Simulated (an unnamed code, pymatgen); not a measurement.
# What cell gives these lines?

The list is the powder pattern of one crystalline phase, taken with Cu Kα (mean) X-rays, λ = 1.54184 Å. It contains Ag, Se, Ge and Zn. Its calculated density is 5.41 g/cm³.

Simulated with pymatgen: kinematic powder X-ray diffraction, neutral independent atoms without anomalous dispersion, Lorentz-polarisation factor of an unpolarised beam without monochromator; isotropic B of 1.19 Å² (Ag), 1.52 Å² (Se), 1.11 Å² (Ge) and 1.55 Å² (Zn). Listed are lines of intensity 1 or more between 0° and 50°.

| 2θ (°) | I |
| --- | --- |
| 21.939 | 2.0 |
| 26.195 | 100.0 |
| 34.424 | 3.0 |
| 36.250 | 2.3 |
| 42.775 | 46.0 |
| 43.328 | 1.0 |
| 44.739 | 20.5 |
| 49.079 | 14.2 |

Q: What are the crystal system, the lattice parameters and the possible space groups?

A cell with tetragonal axes accounts for every line: 1/d² = (h² + k²)/a² + l²/c². Least squares over the listed lines gives 1/a² = 0.030463 and 1/c² = 0.006370 Å⁻².

```
2θ (°)  1/d² obs  hkl  1/d² calc
21.939   0.06093  110    0.06093
26.195   0.08640  112    0.08640
34.424   0.14733  202    0.14733
36.250   0.16284  114    0.16284
42.775   0.22376  204    0.22377
43.328   0.22931  006    0.22931
44.739   0.24371  220    0.24371
49.079   0.29023  116    0.29023
```

Cell: a = 5.7294 Å, c = 12.5298 Å; volume 411.3 Å³.

A caution: the listed lines alone also index on a primitive cell 2 times smaller. The lines that need the cell above are too weak to be listed or lie outside the range, so it follows only from the chemistry or from better data.

In the true cell: All indices obey h+k+l=2n, so the lattice is body-centred (I). The space group sets no further condition on zones or rows. Absences alone leave I4, I-4, I4/m, I422, I4mm, I-4m2, I-42m and I4/mmm; intensities must choose among them. The listed lines don't settle it: they also obey conditions that the true group lacks (for one, 0kl: l=2n), since the lines that break them are weak, overlapped or out of range. Groups such as I4cm, I-4c2 and I4/mcm, each with conditions of its own, can't be excluded from this list.

The cell's mass is ρV/1.6605 = 1339 u, which 2 × ZnAg2GeSe4 (669.63 u each) matches.

Structure used (ZnAg2GeSe4, I-42m (no. 121)):

| site | atom | x | y | z |
| --- | --- | --- | --- | --- |
| 4d | Ag | 1/2 | 0 | 1/4 |
| 8i | Se | 0.2432 | 0.7568 | 0.3860 |
| 2b | Ge | 1/2 | 1/2 | 0 |
| 2a | Zn | 0 | 0 | 0 |

The structure is made up (other elements in a known structure type) and was relaxed with DFT (PBE) in that symmetry; it need not be stable.

Wall times of the underlying runs (ZnAg2GeSe4), all on 4 threads of AMD EPYC 9R45 (Zen 5), shared host:

| program | run | level | atoms | k-mesh | cutoff | wall time |
| --- | --- | --- | --- | --- | --- | --- |
| pymatgen | X-ray powder pattern | – | – | – | – | 0.76 s |
| unnamed code | cell relaxation | PBE | 8 | 6×6×6 | 420 eV | 75 s |

[Logs are printed without paths, hosts, clocks, repeated set-up lines and the standing remarks that a program may print on its own settings, such as how far it seeks lower states.]

[A formula made up here can match a known compound.]
